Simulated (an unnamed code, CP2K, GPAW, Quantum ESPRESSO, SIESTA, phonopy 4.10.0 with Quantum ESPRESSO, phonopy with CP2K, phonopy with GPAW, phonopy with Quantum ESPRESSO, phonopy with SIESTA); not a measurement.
## NaHgBr3 (Pm-3m): frozen phonons in the unit cell

Wanted: relaxed cell and Γ modes of NaHgBr3 (Pm-3m), from more than one program.

Program: Quantum ESPRESSO 7.5. Level of theory: DFT PBE, scalar-relativistic, plane waves, JTH PAW pseudopotentials (first level). Results are calculated unless marked as measured.

The structure was built from a prototype and need not be the compound's stable phase.

## Step 1: The starting structure

It takes space group Pm-3m (No. 221, cubic). The conventional cell has a = 5.841 Å, b = 5.841 Å, c = 5.841 Å, α = 90.00°, β = 90.00°, γ = 90.00°. Nearest to Na lie 12 Br at 4.13 Å. Nearest to Hg lie 6 Br at 2.92 Å. Br has 2 Hg at 2.92 Å nearest. Farther neighbours and most contacts between anions are not listed.

## Step 2: A probe with smearing

A cheap run with smearing and empty bands tells whether the crystal has a gap, which sets the smearing width and the k meshes later on.

This step: DFT PBE, scalar-relativistic, plane waves, PAW; PAW set soft_1 (unnamed code).

Input file input.yaml:

```yaml
crystal:
  lattice:
    - [5.8408, 0.0, 0.0]
    - [0.0, 5.8408, 0.0]
    - [0.0, 0.0, 5.8408]
  atoms:
    - { symbol: Na, position: [0.0, 0.0, 0.0] }
    - { symbol: Hg, position: [0.5, 0.5, 0.5] }
    - { symbol: Br, position: [0.5, 0.5, 0.0] }
    - { symbol: Br, position: [0.5, 0.0, 0.5] }
    - { symbol: Br, position: [0.0, 0.5, 0.5] }
kpoints:
  mp_grid: { grid: [4, 4, 4] }
hamiltonian:
  xc: pbe
  pseudopotentials: { kind: paw, paw: { folder: soft_1 } }
scf:
  occupations: { method: gaussian, width: 0.1 }
output:
  forces: true
  stress: true
  eigenvalues: true
```

Launch:

```sh
$ dft run input.yaml --threads 4 --pin off --max-ram 9216MiB --backend cpu --events-out ev --progress --plain --runs-dir out
```

Numbers of over 12 decimals in the logs are rounded to 6 here.

Output:

```text
Engine: dft, aarch64-unknown-linux-gnu
Pseudopotentials: kind: paw
Pseudopotential: Na, paw, valence charge 9, recommended cutoff 420 eV (normal), soft_1/Na.paw
Pseudopotential: Hg, paw, valence charge 20, recommended cutoff 420 eV (normal), soft_1/Hg.paw
Pseudopotential: Br, paw, valence charge 7, recommended cutoff 420 eV (normal), soft_1/Br.paw
Functional definition: PBE
  parameter kappa = 0.804
  parameter beta = 0.066725
  exchange = pbe_x(kappa = kappa, mu = beta*pi^2/3)
  correlation = pbe_c(beta = beta)
Crystal: 5 atoms, lattice volume = 199.259 Å³
Basis set: ecut = 420 eV, 3887 PW (Γ), exchange–correlation on 80×80×80 points (8 copies of the dense FFT grid, shifted against one another)
Bands: 30, of which v1, the nominal top of the filled ones, is band 25 counted from 1 (24 counted from 0)
Symmetry: 48 space group operations
Space group: Pm-3m (ITA 221), of the structure as read, at distance tolerance 5.8e-5 Å
[...]
--- Forces (eV/Å), atoms counted from 1 ---
  atom   1  Na    -0.00000000    -0.00000000    -0.00000000
  atom   2  Hg     0.00000000    -0.00000000    -0.00000000
  atom   3  Br    -0.00000000    -0.00000000     0.00000000
  atom   4  Br    -0.00000000     0.00000000     0.00000000
  atom   5  Br     0.00000000    -0.00000000     0.00000000
  max |Σ_I F_I| component: 2.12e-28 eV/Å
--- Stress (GPa, compression-positive) ---
       -2.266636       0.000000      -0.000000
       -0.000000      -2.266636       0.000000
        0.000000       0.000000      -2.266636
  P = ⅓ Tr σ = -2.2666 GPa (-22.666 kbar)
--- Band table (eV; the first three rows and the last of 10) ---
  k-point 0: bands = [... 21 lower, 0.4721, 0.4721, 0.5550, 0.5550, 0.5550, 4.2233, 8.1705, 8.1705, ... 1 higher]
  k-point 1: bands = [... 21 lower, 0.4325, 0.4325, 0.5333, 0.5333, 1.7994, 4.6787, 7.4579, 8.6914, ... 1 higher]
  k-point 2: bands = [... 21 lower, 0.3679, 0.3715, 0.5295, 0.5295, 3.1612, 5.4220, 6.4999, 7.7953, ... 1 higher]
  k-point 9: bands = [... 21 lower, 0.9424, 0.9424, 1.2511, 1.2511, 4.9598, 5.3846, 6.3239, 6.3239, ... 1 higher]
[key lines of the parts left out:]
SCF converged after 9 iterations
Free energy (F): -23654.941938 eV
Fermi energy:    1.342583 eV
```

Wall time 1.2 s (4 threads of Arm Neoverse V1, shared host); peak memory 0.47 GiB.

Worked out from the results:

```yaml
pressure: -2.267 GPa
volume_per_atom: 39.85 Å³
gap_on_the_k_mesh: 0 eV
```

No gap opens on this mesh, so smearing is kept; the start stands at -2.3 GPa.

## Step 3: The level's own cell, Quantum ESPRESSO PBE

A level has its own equilibrium cell, which is sought here; levels that aren't relaxed below take the first one's cell. Plane waves with JTH PAW potentials: the basis doesn't move with the atoms and converges with the cutoff.

This step: DFT PBE, scalar-relativistic, plane waves, JTH PAW pseudopotentials (Quantum ESPRESSO 7.5).

Input file relax.py:

```python
import os
import numpy as np
from ase.io import read, write
from ase.calculators.espresso import Espresso, EspressoProfile
from ase.constraints import FixSymmetry
from ase.optimize import BFGS
from ase.filters import FrechetCellFilter

def calculator(label):
    return Espresso(profile=EspressoProfile(command='mpirun -n 4 pw.x -nk 4', pseudo_dir=os.path.abspath('pseudo')), directory=label,
                    pseudopotentials={'Na': 'Na.upf', 'Hg': 'Hg.upf', 'Br': 'Br.upf'}, kpts=(6, 6, 6),
                    input_data=dict(ecutwfc=68.0, ecutrho=340.0, occupations='smearing', smearing='fd', degauss=0.00735, conv_thr=1e-10,
                                    mixing_beta=0.7, electron_maxstep=200, tprnfor=True, tstress=True, disk_io='none'))

atoms = read('POSCAR')
atoms.set_constraint(FixSymmetry(atoms, symprec=1e-3))
atoms.calc = calculator('relax')
opt = BFGS(FrechetCellFilter(atoms), trajectory='relax.traj')
if not opt.run(fmax=0.002, steps=80):
    raise RuntimeError('relaxation not converged')
print('cell', atoms.cell.cellpar().round(4), 'volume per atom', round(atoms.get_volume() / len(atoms), 4))
```

Input file POSCAR:

```
Na Hg Br
 1.0000000000000000
     5.8407999999999998    0.0000000000000000    0.0000000000000000
     0.0000000000000000    5.8407999999999998    0.0000000000000000
     0.0000000000000000    0.0000000000000000    5.8407999999999998
 Na  Hg  Br 
   1   1   3
Direct
  0.0000000000000000  0.0000000000000000  0.0000000000000000
  0.5000000000000000  0.5000000000000000  0.5000000000000000
  0.5000000000000000  0.5000000000000000  0.0000000000000000
  0.5000000000000000  0.0000000000000000  0.5000000000000000
  0.0000000000000000  0.5000000000000000  0.5000000000000000
```

Launch:

```sh
$ python relax.py
```

Output:

```text
[clock times left out]
Step          Energy          fmax
BFGS:    0   -20783.973960        0.542961
BFGS:    1   -20783.986563        0.526710
BFGS:    2   -20784.165987        0.026584
BFGS:    3   -20784.166441        0.005456
BFGS:    4   -20784.166474        0.000546
cell [ 5.5932  5.5932  5.5932 90.     90.     90.    ] volume per atom 34.9955
```

Step by step:

```tsv
step	energy less that of the first step (eV)	volume (Å³)
1	0.0000	199.26
2	-0.0126	198.33
3	-0.1920	175.91
4	-0.1925	174.79
5	-0.1925	174.98
```

```tsv
conventional cell, symmetrised	before	after	change
a (Å)	5.841	5.593	-4.2 %
b (Å)	5.841	5.593	-4.2 %
c (Å)	5.841	5.593	-4.2 %
volume (Å³/atom)	39.85	35.00	-12.2 %
```

The relaxed structure:

```
CELL_PARAMETERS angstrom
5.59320 0.00000 0.00000
0.00000 5.59320 0.00000
0.00000 0.00000 5.59320
ATOMIC_POSITIONS crystal
Na 0.00000 0.00000 0.00000
Hg 0.50000 0.50000 0.50000
Br 0.50000 0.50000 0.00000
Br 0.50000 0.00000 0.50000
Br 0.00000 0.50000 0.50000
```

Worked out from the results:

```yaml
volume_per_atom: 35.00 Å³
```

The cutoff is raised for this step, since the stress converges more slowly than the forces and a low one would shrink the cell.

## Step 4: Displaced cells, Quantum ESPRESSO PBE (own cell)

At the zone centre all cells move alike, so single atoms of the unit cell are moved, by 0.03 Å along the few directions that symmetry leaves unlike.

Input file forces.py:

```python
import os
import numpy as np
from ase.io import read, write
from ase.calculators.espresso import Espresso, EspressoProfile
from glob import glob

def calculator(label):
    return Espresso(profile=EspressoProfile(command='mpirun -n 4 pw.x -nk 4', pseudo_dir=os.path.abspath('pseudo')), directory=label,
                    pseudopotentials={'Na': 'Na.upf', 'Hg': 'Hg.upf', 'Br': 'Br.upf'}, kpts=(6, 6, 6),
                    input_data=dict(ecutwfc=50.0, ecutrho=250.0, occupations='smearing', smearing='fd', degauss=0.00735, conv_thr=1e-10,
                                    mixing_beta=0.7, electron_maxstep=200, tprnfor=True, tstress=False, disk_io='none'))

forces = []
for name in sorted(glob('POSCAR-*')):
    atoms = read(name, format='vasp')
    atoms.calc = calculator(name.replace('POSCAR', 'disp'))
    forces.append(atoms.get_forces())
    print(name, 'energy', round(atoms.get_potential_energy(), 6), 'eV  largest force', round(float(abs(forces[-1]).max()), 5), 'eV/A', flush=True)
np.save('forces.npy', np.array(forces))
```

Input file POSCAR:

```
Na Hg Br
 1.0000000000000000
     5.5932041999999971    0.0000000000000000    0.0000000000000000
     0.0000000000000000    5.5932041999999971    0.0000000000000000
     0.0000000000000000    0.0000000000000000    5.5932041999999971
 Na  Hg  Br 
   1   1   3
Direct
  0.0000000000000000  0.0000000000000000  0.0000000000000000
  0.5000000000000000  0.5000000000000000  0.5000000000000000
  0.5000000000000000  0.5000000000000000  0.0000000000000000
  0.5000000000000000  0.0000000000000000  0.5000000000000000
  0.0000000000000000  0.5000000000000000  0.5000000000000000
```

Input file displace.py:

```python
import phonopy
from phonopy.interface.calculator import read_crystal_structure, write_supercells_with_displacements

cell, info = read_crystal_structure('POSCAR', interface_mode='vasp')
ph = phonopy.Phonopy(cell, supercell_matrix=[1, 1, 1], primitive_matrix='P')
ph.generate_displacements(distance=0.03)
write_supercells_with_displacements('vasp', ph.supercell, ph.supercells_with_displacements)
ph.save('phonopy_disp.yaml')
print(len(ph.supercells_with_displacements), 'displaced supercells of', len(ph.supercell), 'atoms')
```

Launch:

```sh
$ python displace.py
$ python forces.py
```

Output:

```text
POSCAR-001 energy -20784.123364 eV  largest force 0.01652 eV/A
POSCAR-002 energy -20784.121961 eV  largest force 0.09951 eV/A
POSCAR-003 energy -20784.121999 eV  largest force 0.10953 eV/A
```

The largest force components lie between 0.017 and 0.11 eV/Å. The forces are taken at 50 Ry, well under the cutoff of the relaxation, so they carry a larger basis error.

## Step 5: Force constants by phonopy, Quantum ESPRESSO PBE (own cell)

Forces over shifts give the constants, symmetry fills in the rest, and the drift of the forces is removed so that the acoustic modes vanish at Γ.

Input file phonons.py:

```python
import numpy as np
import phonopy

ph = phonopy.load('phonopy_disp.yaml', produce_fc=False, is_nac=False)
f = np.load('forces.npy')
ph.forces = f - f.mean(axis=1, keepdims=True)
ph.produce_force_constants()
ph.symmetrize_force_constants()
ph.run_qpoints([[0, 0, 0]])
print('THz', np.round(ph.qpoints.frequencies[0], 3))
ph.set_irreps([0, 0, 0], degeneracy_tolerance=0.05)
ph.show_irreps()
```

Launch:

```sh
$ python phonons.py
```

Output:

```text
THz [-2.729 -2.729 -2.729 -0.977 -0.977 -0.977 -0.     0.     0.     1.041
  1.041  1.041  4.39   4.39   4.39 ]

-------------------------------
  Irreducible representations
-------------------------------
q-point: [0. 0. 0.]
Point group: m-3m
Point group at q-point: m-3m

Original rotation matrices:

     1         2         3         4         5         6
 --------  --------  --------  --------  --------  --------
  1  0  0  -1  0  0   0 -1  0   0  1  0  -1  0  0   1  0  0
  0  1  0   0 -1  0   1  0  0  -1  0  0   0 -1  0   0  1  0
  0  0  1   0  0 -1   0  0  1   0  0 -1   0  0  1   0  0 -1

     7         8         9        10        11        12
 --------  --------  --------  --------  --------  --------
  0  1  0   0 -1  0   1  0  0  -1  0  0   0 -1  0   0  1  0
 -1  0  0   1  0  0   0 -1  0   0  1  0  -1  0  0   1  0  0
  0  0  1   0  0 -1   0  0 -1   0  0  1   0  0 -1   0  0  1

    13        14        15        16        17        18
 --------  --------  --------  --------  --------  --------
 -1  0  0   1  0  0   0  1  0   0 -1  0   0  0  1   0  0 -1
  0  1  0   0 -1  0   1  0  0  -1  0  0   1  0  0  -1  0  0
  0  0 -1   0  0  1   0  0 -1   0  0  1   0  1  0   0 -1  0

    19        20        21        22        23        24
 --------  --------  --------  --------  --------  --------
  0  0  1   0  0 -1   0  0  1   0  0 -1   0  0  1   0  0 -1
  0 -1  0   0  1  0  -1  0  0   1  0  0   0  1  0   0 -1  0
  1  0  0  -1  0  0   0 -1  0   0  1  0  -1  0  0   1  0  0

    25        26        27        28        29        30
 --------  --------  --------  --------  --------  --------
  0  0 -1   0  0  1   0  0 -1   0  0  1   0  0 -1   0  0  1
  1  0  0  -1  0  0   0 -1  0   0  1  0  -1  0  0   1  0  0
  0 -1  0   0  1  0  -1  0  0   1  0  0   0  1  0   0 -1  0

    31        32        33        34        35        36
 --------  --------  --------  --------  --------  --------
  0  0 -1   0  0  1   0  1  0   0 -1  0   1  0  0  -1  0  0
[...]
37        38        39        40        41        42
 --------  --------  --------  --------  --------  --------
[...]
43        44        45        46        47        48
 --------  --------  --------  --------  --------  --------
[...]
Transformation matrix:

 1.000  0.000  0.000
 0.000  1.000  0.000
 0.000  0.000  1.000

Rotation matrices after transformation matrix:

     E         i        C4        S4       C4^2       sgh
 --------  --------  --------  --------  --------  --------
[...]
C4        S4       C4^2       sgh       C2        sgd
 --------  --------  --------  --------  --------  --------
[...]
C4^2       sgh       C2        sgd       C3        S6
 --------  --------  --------  --------  --------  --------
[...]
C2        sgd       C3        S6        C4        S4
 --------  --------  --------  --------  --------  --------
[...]
C3        S6        C2        sgd       C3        S6
 --------  --------  --------  --------  --------  --------
[...]
C4        S4        C3        S6        C4        S4
 --------  --------  --------  --------  --------  --------
[...]
0  1  0   0 -1  0   0  0  1   0  0 -1   0  0  1   0  0 -1
  1  0  0  -1  0  0   1  0  0  -1  0  0   0 -1  0   0  1  0

    C3        S6        C2        sgd       C3        S6
 --------  --------  --------  --------  --------  --------
  0 -1  0   0  1  0  -1  0  0   1  0  0   0 -1  0   0  1  0
  0  0  1   0  0 -1   0  0  1   0  0 -1   0  0 -1   0  0  1
 -1  0  0   1  0  0   0  1  0   0 -1  0   1  0  0  -1  0  0

    C2        sgd       C3        S6        C4        S4
 --------  --------  --------  --------  --------  --------
 -1  0  0   1  0  0   0  1  0   0 -1  0   1  0  0  -1  0  0
  0  0 -1   0  0  1   0  0 -1   0  0  1   0  0 -1   0  0  1
  0 -1  0   0  1  0  -1  0  0   1  0  0   0  1  0   0 -1  0

Character table:

  1 (  -2.729): T1u
    ( 3,   0.0) ( 3, 180.0) ( 1,   0.0) ( 1, 180.0) ( 1, 180.0) ( 1,   0.0)
    ( 1,   0.0) ( 1, 180.0) ( 1, 180.0) ( 1,   0.0) ( 1, 180.0) ( 1,   0.0)
    ( 1, 180.0) ( 1,   0.0) ( 1, 180.0) ( 1,   0.0) ( 0,   0.0) ( 0,   0.0)
    ( 1, 180.0) ( 1,   0.0) ( 0,   0.0) ( 0,   0.0) ( 1,   0.0) ( 1, 180.0)
    ( 0,   0.0) ( 0,   0.0) ( 1, 180.0) ( 1,   0.0) ( 0,   0.0) ( 0,   0.0)
    ( 1,   0.0) ( 1, 180.0) ( 0,   0.0) ( 0,   0.0) ( 1,   0.0) ( 1, 180.0)
    ( 0,   0.0) ( 0,   0.0) ( 1, 180.0) ( 1,   0.0) ( 0,   0.0) ( 0,   0.0)
    ( 1, 180.0) ( 1,   0.0) ( 0,   0.0) ( 0,   0.0) ( 1,   0.0) ( 1, 180.0)

  4 (  -0.977): T2u
    ( 3,   0.0) ( 3, 180.0) ( 1, 180.0) ( 1,   0.0) ( 1, 180.0) ( 1,   0.0)
    ( 1, 180.0) ( 1,   0.0) ( 1, 180.0) ( 1,   0.0) ( 1,   0.0) ( 1, 180.0)
    ( 1, 180.0) ( 1,   0.0) ( 1,   0.0) ( 1, 180.0) ( 0,   0.0) ( 0,   0.0)
    ( 1,   0.0) ( 1, 180.0) ( 0,   0.0) ( 0,   0.0) ( 1, 180.0) ( 1,   0.0)
    ( 0,   0.0) ( 0,   0.0) ( 1,   0.0) ( 1, 180.0) ( 0,   0.0) ( 0,   0.0)
    ( 1, 180.0) ( 1,   0.0) ( 0,   0.0) ( 0,   0.0) ( 1, 180.0) ( 1,   0.0)
    ( 0,   0.0) ( 0,   0.0) ( 1,   0.0) ( 1, 180.0) ( 0,   0.0) ( 0,   0.0)
    ( 1,   0.0) ( 1, 180.0) ( 0,   0.0) ( 0,   0.0) ( 1, 180.0) ( 1,   0.0)

  7 (  -0.000): T1u
[...]
10 (   1.041): T1u
[...]
13 (   4.390): T1u
    ( 3,   0.0) ( 3, 180.0) ( 1,   0.0) ( 1, 180.0) ( 1, 180.0) ( 1,   0.0)
    ( 1,   0.0) ( 1, 180.0) ( 1, 180.0) ( 1,   0.0) ( 1, 180.0) ( 1,   0.0)
    ( 1, 180.0) ( 1,   0.0) ( 1, 180.0) ( 1,   0.0) ( 0,   0.0) ( 0,   0.0)
    ( 1, 180.0) ( 1,   0.0) ( 0,   0.0) ( 0,   0.0) ( 1,   0.0) ( 1, 180.0)
    ( 0,   0.0) ( 0,   0.0) ( 1, 180.0) ( 1,   0.0) ( 0,   0.0) ( 0,   0.0)
    ( 1,   0.0) ( 1, 180.0) ( 0,   0.0) ( 0,   0.0) ( 1,   0.0) ( 1, 180.0)
    ( 0,   0.0) ( 0,   0.0) ( 1, 180.0) ( 1,   0.0) ( 0,   0.0) ( 0,   0.0)
    ( 1, 180.0) ( 1,   0.0) ( 0,   0.0) ( 0,   0.0) ( 1,   0.0) ( 1, 180.0)
```

Worked out from the results:

```yaml
highest_optical_zone_centre_mode_no_lo_to_term: 146.4 cm⁻¹
lowest_optical_zone_centre_mode: -91.03 cm⁻¹
```

No LO-TO term; unit eigenvectors of the mass-weighted matrix. The modes at Γ (shares of kinetic energy by element, %) (negative means imaginary):

```tsv
mode	frequency (cm⁻¹)	symmetry	Na %	Hg %	Br %
1	-91.0	T1u	83	1	16
2	-91.0	T1u	83	1	16
3	-91.0	T1u	83	1	16
4	-32.6	T2u	0	0	100
5	-32.6	T2u	0	0	100
6	-32.6	T2u	0	0	100
7	0.0	T1u	5	43	52
8	0.0	T1u	5	43	52
9	0.0	T1u	5	43	52
10	34.7	T1u	12	42	46
11	34.7	T1u	12	42	46
12	34.7	T1u	12	42	46
13	146.4	T1u	0	14	86
14	146.4	T1u	0	14	86
15	146.4	T1u	0	14	86
```

Displacements in mode 1 (-91.0 cm⁻¹), the largest set to 1:
```
Na1 -0.03  1.00  0.64
Hg2  0.00  0.03  0.02
Br3  0.00 -0.17 -0.01
Br4  0.00 -0.02 -0.11
Br5  0.00 -0.17 -0.11
```

Displacements in mode 14 (146.4 cm⁻¹), the largest set to 1:
```
Na1  0.00  0.00 -0.05
Hg2  0.00 -0.02 -0.26
Br3  0.00 -0.01  1.00
Br4  0.00  0.09 -0.16
Br5  0.00 -0.01 -0.16
```

The lowest optical mode at Γ is imaginary, 91i cm⁻¹.

## Step 6: Displaced cells, GPAW PBE

Plane waves don't move with the atoms and converge with the cutoff; the PAW setups add fixed atomic parts.

This step: DFT PBE, scalar-relativistic, plane waves, GPAW PAW setups (GPAW 26.7.0).

Input file forces.py:

```python
import os
import numpy as np
from ase.io import read, write
from gpaw import GPAW, PW, FermiDirac
from glob import glob
from ase.parallel import parprint, world

def calculator(label):
    return GPAW(mode=PW(650), xc='PBE', kpts={'size': (6, 6, 6), 'gamma': True}, occupations=FermiDirac(0.1),
                convergence={'forces': 1e-4, 'density': 1e-7}, maxiter=200, txt=label + '.txt')

forces = []
for name in sorted(glob('POSCAR-*')):
    atoms = read(name, format='vasp')
    atoms.calc = calculator(name.replace('POSCAR', 'disp'))
    forces.append(atoms.get_forces())
    parprint(name, 'energy', round(atoms.get_potential_energy(), 6), 'eV  largest force', round(float(abs(forces[-1]).max()), 5), 'eV/A', flush=True)
if world.rank == 0:
    np.save('forces.npy', np.array(forces))
```

POSCAR is that of step 4.

displace.py is that of step 4.

Launch:

```sh
$ python displace.py
$ mpirun -n 4 gpaw python forces.py
```

Output:

```text
POSCAR-001 energy -10.750656 eV  largest force 0.01485 eV/A
POSCAR-002 energy -10.749269 eV  largest force 0.10369 eV/A
POSCAR-003 energy -10.749279 eV  largest force 0.11136 eV/A
```

Numbers from this step:

```
net force left over, by displaced cell : 3.00e-5, 3.00e-5, 0 eV/Å
```

The largest force components lie between 0.015 and 0.11 eV/Å.

[end of part 1 of 3]

[Host names and launcher messages were left out of these logs when they were recorded.]

[Logs are printed without paths, hosts, clocks, repeated set-up lines and the standing remarks that a program may print on its own settings, such as how far it seeks lower states.]

[Hosts, paths, dates, database ids (printed as entryN), source tags and the programs' standing remarks are cut or masked in the printed files.]
